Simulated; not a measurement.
## (5,5) carbon nanotube (60 atoms): a reference run and its variants

The cell holds 60 atoms: 60 C. Its edges and angles: a = 15.633 Å, b = 15.744 Å, c = 7.295 Å, α = 90.0°, β = 90.0°, γ = 90.0°. It derives from C (graphene). Graphene sheet (a = 2.46 Å) rolled into a (5,5) tube of diameter 6.78 Å, 3 periods, 9 Å of vacuum; minimised with a classical potential (one cell length free). Vacuum lies along a and b. The structure repeats along c.

Geometry: as built.

Reference run: Kohn-Sham DFT, PBE+D3(BJ), PAW (set soft_2), plane waves, cutoff 420 eV, k-mesh 1×1×2, fermi-dirac smearing of 0.05 eV.

```
r.m.s. force component : 0.2833 eV/Å
SCF cycles             : 7
time                   : 18 s on 4 threads of Intel Xeon Platinum 8488C (Sapphire Rapids), shared host
```

Variants, in no order:
A. functional r2SCAN+D3(BJ) (500 eV)
B. dispersion D4
C. own harder PAW set (820 eV)
D. cutoff 600 eV

**Question.** Rank the variants by how far their forces lie from the reference's, least first.

D, C, B, A.

```
                             variant  Δ force, r.m.s. (meV/Å)  share of r.m.s. force (%)
                    D. cutoff 600 eV                    0.097                     0.0342
      C. own harder PAW set (820 eV)                    0.674                      0.238
                    B. dispersion D4                     25.1                       8.87
A. functional r2SCAN+D3(BJ) (500 eV)                     54.2                       19.1
```

[Logs are printed without paths, hosts, clocks, repeated set-up lines and the standing remarks that a program may print on its own settings, such as how far it seeks lower states.]

[Hosts, paths, dates, database ids (printed as entryN), source tags and the programs' standing remarks are cut or masked in the printed files.]
